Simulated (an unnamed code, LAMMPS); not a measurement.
# Charge trapping in glassy 67P2O5-20BaO-13Al2O3 (mol %) (86 atoms), part 3 of 4

Does an extra electron or hole in glassy 67P2O5-20BaO-13Al2O3 (mol %) (86 atoms) stay spread out, or do the atoms trap it?

unnamed code; Kohn-Sham DFT, PBE, PAW (set soft_2), plane waves.

The cell: 20 P, 3 Ba, 4 Al and 59 O. The quench rate of 20 K/ps far exceeds what a furnace or splat quench reaches. The starting topology of bonds comes from the classical model. Only the Γ point is sampled, in a cell whose shortest periodic width is 11 Å. Spin–orbit coupling is left out.

So far. Step 3 (Relaxation): The relaxation converged after 22 steps, 9.05 eV below its start, with a largest force component of 0.045 eV/Å. Step 5 (An extra electron, atoms held): An extra electron, atoms held: the energy stands 7.29 eV above that of the reference, with a moment of 0.53 μB. An odd electron should give 1 μB; this run ended with the carrier shared between both spins.

### Step 6. An extra electron, atoms relaxed

The atoms now respond to the charge; the energy gained comes from screening by the atoms, from trapping if the charge localises, and from any strain left in the reference.

Contents of input.yaml:

```yaml
crystal:
  lattice:
    - [10.77141, 0.0, 0.0]
    - [0.0, 10.77141, 0.0]
    - [0.0, 0.0, 10.77141]
  atoms:
    [... the 86 atom lines of step 4 ...]
total_charge: -1
kpoints:
  mp_grid: { grid: [1, 1, 1] }
hamiltonian:
  xc: pbe
scf:
  occupations: { method: fermi_dirac, width: 0.01 }
  lower_state_search: "off"
output:
  forces: true
magnetization:
  spin_polarized: true
  initial_magnetization: 1
relax:
  f_tol: 0.05
  max_steps: 90
```

Launch:

```bash
dft run input.yaml --threads 4 --pin off --max-ram 8192MiB --backend cpu --events-out ev --progress --plain --runs-dir out
```

Numbers of over 12 decimals in the logs are rounded to 6 here.

Log:

```text
[...]
Crystal: 86 atoms, lattice volume = 1249.734 Å³
Basis set: ecut = 420 eV, 24303 PW (Γ), exchange–correlation on 144×144×144 points (8 copies of the dense FFT grid, shifted against one another)
Bands: 335, of which v1, the nominal top of the filled ones, is band 249 counted from 1 (248 counted from 0)
Symmetry: 1 space group operations
[...]
k-points: 1
[...]
Starting moments: Σ|m| = 1 μB on 86 of 86 sites
[...]
SCF iter   1: F=—  HF=-68689.801904 eV  |F-HF|=—  |Δ(HF+E_count)|=         —  Δρ=5.34e-2 (↑5.31e-2 ↓5.34e-2)  dr2=1.84e2  dr2_m=9.79e-2  M=1.000 μB ∫|m|=1.047 μB  β_m=1.00  ethr=3.10e-3  ⟨swp⟩=15.0  Hψ=5091  notcnv=0  defer=92
[...]
SCF iter   2: F=—  HF=-68651.290275 eV  |F-HF|=—  |Δ(HF+E_count)|=         —  Δρ=2.75e-2 (↑2.75e-2 ↓2.74e-2)  dr2=6.30e1  dr2_m=1.82e-2  M=1.000 μB ∫|m|=1.054 μB  β_m=0.30  ethr=3.10e-3  ⟨swp⟩=3.0  Hψ=1261  notcnv=0  defer=162
[...]
SCF iter   8: F=—  HF=-68632.231441 eV  |F-HF|=—  |Δ(HF+E_count)|=   2.05e-2  Δρ=6.32e-4 (↑6.32e-4 ↓5.92e-4)  dr2=4.35e-3  dr2_m=3.18e-3  M=0.881 μB ∫|m|=0.917 μB  β_m=0.30  ethr=4.82e-6  ⟨swp⟩=5.0  Hψ=1211  notcnv=0  defer=159
[...]
SCF iter  10: F=—  HF=-68632.247130 eV  |F-HF|=—  |Δ(HF+E_count)|=   9.87e-3  Δρ=1.60e-4 (↑1.60e-4 ↓8.68e-5)  dr2=9.06e-4  dr2_m=8.75e-5  M=0.765 μB ∫|m|=0.804 μB  β_m=0.82  ethr=5.43e-7  ⟨swp⟩=5.0  Hψ=1416  notcnv=0  defer=159
[...]
SCF iter  15: F=-68632.248163 eV  HF=-68632.248162 eV  |F-HF|=2.98e-7  |Δ(HF+E_count)|=   1.95e-5  Δρ=1.01e-5 (↑8.98e-6 ↓1.01e-5)  dr2=1.23e-6  dr2_m=7.14e-7  M=0.562 μB ∫|m|=0.588 μB  β_m=0.95  ethr=3.47e-10  ⟨swp⟩=1.0  Hψ=2066  notcnv=0
SCF iter  16: F=-68632.248166 eV  HF=-68632.248166 eV  |F-HF|=5.24e-7  |Δ(HF+E_count)|=   4.07e-6  Δρ=6.91e-6 (↑6.91e-6 ↓6.42e-6)  dr2=1.10e-6  dr2_m=1.95e-7  M=0.545 μB ∫|m|=0.570 μB  ethr=2.48e-10  ⟨swp⟩=1.0  Hψ=2063  notcnv=0
SCF 1 converged in 16 iterations: F = -68632.248166 eV  dr2 = 1.10e-6
[...]
relax step   1: F+E_penalty+E_count = -68632.24816588 eV  Δ(F+E_penalty+E_count) = +0.000e0 eV  max|allowed force component| = 2.312e-1 eV/Å  Δτ_max = 0.0000 Å  (16 SCF iters, dr2 threshold 6.25e-5 eV, accepted)
[... from here on, the SCF cycles and remarks between the steps are left out ...]
relax step   2: F+E_penalty+E_count = -68632.26988570 eV  Δ(F+E_penalty+E_count) = -2.172e-2 eV  max|allowed force component| = 2.075e-1 eV/Å  Δτ_max = 0.0815 Å  (10 SCF iters, dr2 threshold 3.34e-6 eV, accepted)
relax step   3: F+E_penalty+E_count = -68632.28710556 eV  Δ(F+E_penalty+E_count) = -1.722e-2 eV  max|allowed force component| = 1.014e-1 eV/Å  Δτ_max = 0.0332 Å  (7 SCF iters, dr2 threshold 2.69e-6 eV, accepted)
relax step   4: F+E_penalty+E_count = -68632.29210682 eV  Δ(F+E_penalty+E_count) = -5.001e-3 eV  max|allowed force component| = 6.597e-2 eV/Å  Δτ_max = 0.0179 Å  (11 SCF iters, accepted)
relax step   5: F+E_penalty+E_count = -68632.24307262 eV  Δ(F+E_penalty+E_count) = +4.903e-2 eV  max|allowed force component| = 4.117e-1 eV/Å  Δτ_max = 0.1317 Å  (12 SCF iters, rejected (line search))
relax step   6: F+E_penalty+E_count = -68632.29717731 eV  Δ(F+E_penalty+E_count) = -5.070e-3 eV  max|allowed force component| = 5.719e-2 eV/Å  Δτ_max = 0.0341 Å  (13 SCF iters, accepted)
relax step   7: F+E_penalty+E_count = -68632.29518609 eV  Δ(F+E_penalty+E_count) = +1.991e-3 eV  max|allowed force component| = 8.691e-2 eV/Å  Δτ_max = 0.1000 Å  (11 SCF iters, rejected (line search))
relax step   8: F+E_penalty+E_count = -68632.30095556 eV  Δ(F+E_penalty+E_count) = -3.778e-3 eV  max|allowed force component| = 3.438e-2 eV/Å  Δτ_max = 0.0480 Å  (10 SCF iters, accepted)
SCF converged after 10 iterations
Magnetization: 0.8174 μB (248.9087 up, 248.0913 down)
Absolute magnetization: 0.8583 μB (∫|ρ↑−ρ↓|, with the PAW one-centre terms)
[...]
Per-site moments (μB) at R_I (Å): [(0.00803801, 0.619778), (0.00371984, 0.623014), (0.000470394, 0.608654), (0.00108957, 0.617292), (0.00170098, 0.604771), [...]
Free energy (F): -68632.300956 eV
[...]
Internal energy: -68632.294845 eV  (E = F + TS)
E sigma→0 (E₀):  -68632.297900 eV
Entropy (-TS):   -0.006110 eV (-0.071 meV/atom)
Fermi energy:    7.215673 eV
[...]
Σ components = -68632.300956   (vs F -68632.300956, Δ=0.00e0)
--- Forces (eV/Å), atoms counted from 1 ---
  atom   1  P     -0.00341587     0.01009772     0.00412008
  atom   2  P     -0.01343617    -0.01297277     0.00911577
  atom   3  P      0.00980010    -0.00194639     0.01451655
  atom   4  P      0.01164904    -0.03015518     0.01584342
[...]
atom  86  O      0.00190605     0.01023241    -0.00325000
  max |Σ_I F_I| component: 8.59e-5 eV/Å
--- Relaxed structure (8 steps of the walk, 6 accepted, 0 SCFs on fresh bases) ---
  F+E_penalty+E_count = -68632.30095556 eV   max|allowed force component| = 3.438e-2 eV/Å
  atoms:
    - { symbol: P, position: [0.085006, 0.689842, 0.235081] }
    - { symbol: P, position: [0.828470, 0.095565, 0.781910] }
    - { symbol: P, position: [0.237654, 0.961464, 0.441546] }
    - { symbol: P, position: [0.132018, 0.195716, 0.036814] }
[...]
- { symbol: O, position: [0.931078, 0.052284, 0.696709] }
```

The job ended after 3.9 min (4 threads of Arm Neoverse V1, shared host; peak memory 2.4 GiB; 15 min of CPU time).

The relaxation converged after 8 steps, 0.0528 eV below its start, with a largest force component of 0.034 eV/Å.

An extra electron, atoms relaxed: the energy stands 7.24 eV above that of the reference, with a moment of 0.82 μB.

### Step 7. An extra electron, levels at the relaxed geometry

A single point at the new geometry gives levels and spin density.

Contents of input.yaml:

```yaml
crystal:
  lattice:
    - [10.77141, 0.0, 0.0]
    - [0.0, 10.77141, 0.0]
    - [0.0, 0.0, 10.77141]
  atoms:
    - { symbol: P, position: [0.08501, 0.68984, 0.23508] }
    - { symbol: P, position: [0.82847, 0.09557, 0.78191] }
    - { symbol: P, position: [0.23765, 0.96146, 0.44155] }
    - { symbol: P, position: [0.13202, 0.19572, 0.03681] }
    - { symbol: P, position: [0.20244, 0.96775, 0.8836] }
    - { symbol: P, position: [0.00889, 0.35344, 0.44365] }
    [... 74 atom lines left out ...]
    - { symbol: O, position: [0.92776, 0.9396, 0.10832] }
    - { symbol: O, position: [0.82582, 0.24211, 0.77139] }
    - { symbol: O, position: [0.98792, 0.61879, 0.16449] }
    - { symbol: O, position: [0.70008, 0.04216, 0.75809] }
    - { symbol: O, position: [0.17507, 0.63816, 0.59907] }
    - { symbol: O, position: [0.93108, 0.05228, 0.69671] }
total_charge: -1
kpoints:
  mp_grid: { grid: [1, 1, 1] }
hamiltonian:
  xc: pbe
scf:
  occupations: { method: fermi_dirac, width: 0.01 }
  lower_state_search: "off"
output:
  forces: true
  stress: true
  populations: true
  dos:
    method: { smearing: { sigma: 0.1 } }
    de: 0.1
    projected: { site_lists: { Al: [Al], Ba: [Ba], O: [O], P: [P] } }
  eigenvalues: true
  write_density: true
  write_potential: true
  volumetric_format: npy
magnetization:
  spin_polarized: true
  initial_magnetization: 1
```

Log:

```text
[...]
Crystal: 86 atoms, lattice volume = 1249.734 Å³
Basis set: ecut = 420 eV, 24303 PW (Γ), exchange–correlation on 144×144×144 points (8 copies of the dense FFT grid, shifted against one another)
Bands: 335, of which v1, the nominal top of the filled ones, is band 249 counted from 1 (248 counted from 0)
Symmetry: 1 space group operations
[...]
k-points: 1
[...]
Starting moments: Σ|m| = 1 μB on 86 of 86 sites
[...]
SCF iter   1: F=—  HF=-68689.435582 eV  |F-HF|=—  |Δ(HF+E_count)|=         —  Δρ=5.32e-2 (↑5.29e-2 ↓5.32e-2)  dr2=1.83e2  dr2_m=9.57e-2  M=1.000 μB ∫|m|=1.047 μB  β_m=1.00  ethr=3.10e-3  ⟨swp⟩=15.0  Hψ=5119  notcnv=0  defer=98
[...]
SCF iter   2: F=—  HF=-68651.175478 eV  |F-HF|=—  |Δ(HF+E_count)|=         —  Δρ=2.74e-2 (↑2.74e-2 ↓2.73e-2)  dr2=6.26e1  dr2_m=1.75e-2  M=1.000 μB ∫|m|=1.054 μB  β_m=0.30  ethr=3.10e-3  ⟨swp⟩=3.0  Hψ=1261  notcnv=0  defer=162
[...]
SCF iter   8: F=—  HF=-68632.283946 eV  |F-HF|=—  |Δ(HF+E_count)|=   1.87e-2  Δρ=6.30e-4 (↑6.30e-4 ↓6.08e-4)  dr2=4.58e-3  dr2_m=3.16e-3  M=0.933 μB ∫|m|=0.972 μB  β_m=0.30  ethr=4.95e-6  ⟨swp⟩=5.5  Hψ=1075  notcnv=0  defer=156
[...]
SCF iter  10: F=—  HF=-68632.298385 eV  |F-HF|=—  |Δ(HF+E_count)|=   9.07e-3  Δρ=1.62e-4 (↑1.62e-4 ↓8.78e-5)  dr2=1.07e-3  dr2_m=6.78e-5  M=0.880 μB ∫|m|=0.924 μB  β_m=0.81  ethr=5.41e-7  ⟨swp⟩=5.0  Hψ=1426  notcnv=0  defer=156
[...]
SCF iter  17: F=-68632.300955 eV  HF=-68632.300955 eV  |F-HF|=1.63e-9  |Δ(HF+E_count)|=   7.80e-8  Δρ=5.18e-7 (↑5.18e-7 ↓5.13e-7)  dr2=1.22e-8  dr2_m=1.00e-9  M=0.818 μB ∫|m|=0.859 μB  β_m=0.87  ethr=1.72e-11  ⟨swp⟩=8.0  Hψ=4434  notcnv=0
SCF iter  18: F=-68632.300955 eV  HF=-68632.300955 eV  |F-HF|=5.56e-9  |Δ(HF+E_count)|=   7.89e-9  Δρ=4.41e-7 (↑4.34e-7 ↓4.41e-7)  dr2=7.62e-9  dr2_m=4.24e-11  M=0.818 μB ∫|m|=0.858 μB  ethr=2.45e-12  ⟨swp⟩=7.5  Hψ=4262  notcnv=0
SCF 1 converged in 18 iterations: F = -68632.300955 eV  dr2 = 7.62e-9
[...]
SCF converged after 18 iterations
Magnetization: 0.8177 μB (248.9089 up, 248.0911 down)
Absolute magnetization: 0.8586 μB (∫|ρ↑−ρ↓|, with the PAW one-centre terms)
[...]
Per-site moments (μB) at R_I (Å): [(0.00804322, 0.619784), (0.00372097, 0.623030), (0.000470411, 0.608639), (0.0010894, 0.617264), (0.00170097, 0.604754), [...]
Free energy (F): -68632.300955 eV
[...]
Internal energy: -68632.294851 eV  (E = F + TS)
E sigma→0 (E₀):  -68632.297903 eV
Entropy (-TS):   -0.006103 eV (-0.071 meV/atom)
Fermi energy:    7.215613 eV
[...]
Σ components = -68632.300955   (vs F -68632.300955, Δ=0.00e0)
--- Forces (eV/Å), atoms counted from 1 ---
  atom   1  P     -0.00593925     0.01234251     0.00489230
  atom   2  P     -0.01126828    -0.01472944     0.00876460
  atom   3  P      0.01028092     0.00111368     0.01321474
  atom   4  P      0.01116692    -0.03599441     0.01941435
[...]
atom  86  O      0.00055537     0.01163049    -0.00211479
  max |Σ_I F_I| component: 2.61e-5 eV/Å
--- Stress (GPa, compression-positive) ---
        1.029438      -0.428264      -1.250827
       -0.428263       1.021642       0.981802
       -1.250826       0.981805       1.125907
  P = ⅓ Tr σ = 1.0590 GPa (10.590 kbar)
--- Band table (eV) ---
[...]
--- Löwdin populations: 86 sites ---
  site symbol       q [e]    m [muB]
     0      P      2.8393     0.0279
     1      P      2.7826     0.0169
     2      P      2.8356     0.0031
[...]
85      O      6.7821     0.0018
  spilling = 0.017091 (of n_electrons = 497.000000)
```

Elapsed: 70 s, on 4 threads; peak memory 2.4 GiB.

An extra electron, levels at the relaxed geometry: the energy stands 7.24 eV above that of the reference, with a moment of 0.82 μB.

The levels nearest the highest filled one (over half full), pooled over k-points and spins:

| level less the highest filled one (eV) | occupation |
| --- | --- |
| -3.99 | 1 |
| -3.97 | 1 |
| -3.97 | 1 |
| 0 | 0.909 |
| 0.046 | 0.091 |
| 0.815 | 0 |
| 0.918 | 0 |
| 1.07 | 0 |

Spin density in the ab plane at fractional z = 0.447, with atoms of P and Al and O within 0.2 Å of it.

Ten even steps from '0' (-0.02 × 1e-2 e/Å³) to '9' (1.19 × 1e-2 e/Å³), each cell a mean:
```
000000000000000000000001000000
000000000000000000000000000000
000000000000000000000000000000
000000000100000000000000000000
000000000000000000000000000000
000000000000000000000015400000
000000000000000000000002200000
000001110000000000000000000000
000135641000000000000000000000
001478850120110000001111000000
001487630980120000011221100000
000124520630231000012221100000
000110100000220000012221000100
000120000000000330022221001310
010000000000000210123321000000
011000000000000000123321000000
000000000000000000001210000000
000000000000000000000100000000
000000000000000000000000000000
000000000000000010000011000000
000000000000000121000000000000
000000000000000000000000010000
000000000000000000000011110000
000000110000000000000000000000
```
Columns run along a (10.8 Å), rows up along b (10.8 Å). Atoms in or near the plane, at fractional coordinates: P at (0.24, 0.96), P at (0.01, 0.35), P at (0.47, 0.53), Al at (0.64, 0.29), O at (0.32, 0.85), O at (0.54, 0.15), O at (0.33, 0.54), O at (0.79, 0.74).

### Step 8. Neutral at the geometry of the electron

The neutral cell at the new geometry gives the energy of that geometry without the charge.

Contents of input.yaml:

```yaml
crystal:
  lattice:
    - [10.77141, 0.0, 0.0]
    - [0.0, 10.77141, 0.0]
    - [0.0, 0.0, 10.77141]
  atoms:
    [... the 86 atom lines of step 7 ...]
kpoints:
  mp_grid: { grid: [1, 1, 1] }
hamiltonian:
  xc: pbe
scf:
  occupations: { method: fixed }
output:
  forces: true
  stress: true
  populations: true
  dos:
    method: { smearing: { sigma: 0.1 } }
    de: 0.1
    projected: { site_lists: { Al: [Al], Ba: [Ba], O: [O], P: [P] } }
  eigenvalues: true
```

Log:

```text
[...]
Crystal: 86 atoms, lattice volume = 1249.734 Å³
Basis set: ecut = 420 eV, 24303 PW (Γ), exchange–correlation on 144×144×144 points (8 copies of the dense FFT grid, shifted against one another)
Bands: 334, of which v1, the nominal top of the filled ones, is band 248 counted from 1 (247 counted from 0)
Symmetry: 1 space group operations
[...]
k-points: 1
[...]
SCF iter   1: F=—  HF=-68639.485819 eV  |F-HF|=—  |Δ(HF+E_count)|=         —  Δρ=2.84e-3  dr2=1.06e-1  ethr=1.77e-3  ⟨swp⟩=7.0  Hψ=1349  notcnv=0  defer=84
[...]
SCF iter   9: F=-68639.487638 eV  HF=-68639.487638 eV  |F-HF|=1.90e-8  |Δ(HF+E_count)|=   4.54e-8  Δρ=2.12e-6  dr2=6.28e-8  ethr=2.02e-11  ⟨swp⟩=27.0  Hψ=3449  notcnv=0
SCF 1 converged in 9 iterations: F = -68639.487638 eV  dr2 = 6.28e-8
[...]
SCF converged after 9 iterations
Free energy (F): -68639.487638 eV
[...]
Internal energy: -68639.487638 eV  (E = F + TS)
E sigma→0 (E₀):  -68639.487638 eV
Fermi energy:    3.347528 eV
[...]
--- Forces (eV/Å), atoms counted from 1 ---
  atom   1  P      0.14271676     0.12933959     0.18971883
  atom   2  P      0.02223912    -0.08223397    -0.08148049
  atom   3  P      0.06299702     0.04337342     0.03549772
  atom   4  P      0.10068512    -0.01581746     0.08274888
  atom   5  P      0.01200354     0.17450448    -0.09063610
  atom   6  P      0.02632626    -0.12171216    -0.08810745
  atom   7  P      0.00370190     0.12096275     0.13596437
  atom   8  P     -0.18036072    -0.10093810    -0.16766679
  atom   9  P     -0.01239966     0.11794629    -0.03546857
  atom  10  P     -0.05803155     0.00883697     0.03487293
  atom  11  P     -0.04098098    -0.18078527    -0.10593378
  atom  12  P     -0.09792915     0.05170814    -0.03044218
  atom  13  P     -0.04087539     0.27450855    -0.00812400
  atom  14  P      0.05697006    -0.13032470    -0.08607725
[...]
atom  85  O     -0.02465215    -0.07293412    -0.25359161
  atom  86  O     -0.13320010     0.07011213     0.11861037
  max |Σ_I F_I| component: 9.89e-5 eV/Å
--- Stress (GPa, compression-positive) ---
        0.034054      -0.461953      -1.305962
       -0.461952       0.170526       1.106856
       -1.305961       1.106859       0.187801
  P = ⅓ Tr σ = 0.1308 GPa (1.308 kbar)
--- Band table (eV) ---
[...]
--- Löwdin populations: 86 sites ---
  site symbol       q [e]
     0      P      2.8124
     1      P      2.7634
     2      P      2.8294
[...]
85      O      6.7773
  spilling = 0.017029 (of n_electrons = 496.000000)
```

The job ended after 20 s (4 threads; peak memory 1.5 GiB; 76 s of CPU time).

Neutral at the geometry of the electron: the energy stands 0.0539 eV above that of the reference.

(Part 3 of 4 ends here.)

[Logs are printed without paths, hosts, clocks, repeated set-up lines and the standing remarks that a program may print on its own settings, such as how far it seeks lower states.]

[Hosts, paths, dates, database ids (printed as entryN), source tags and the programs' standing remarks are cut or masked in the printed files.]
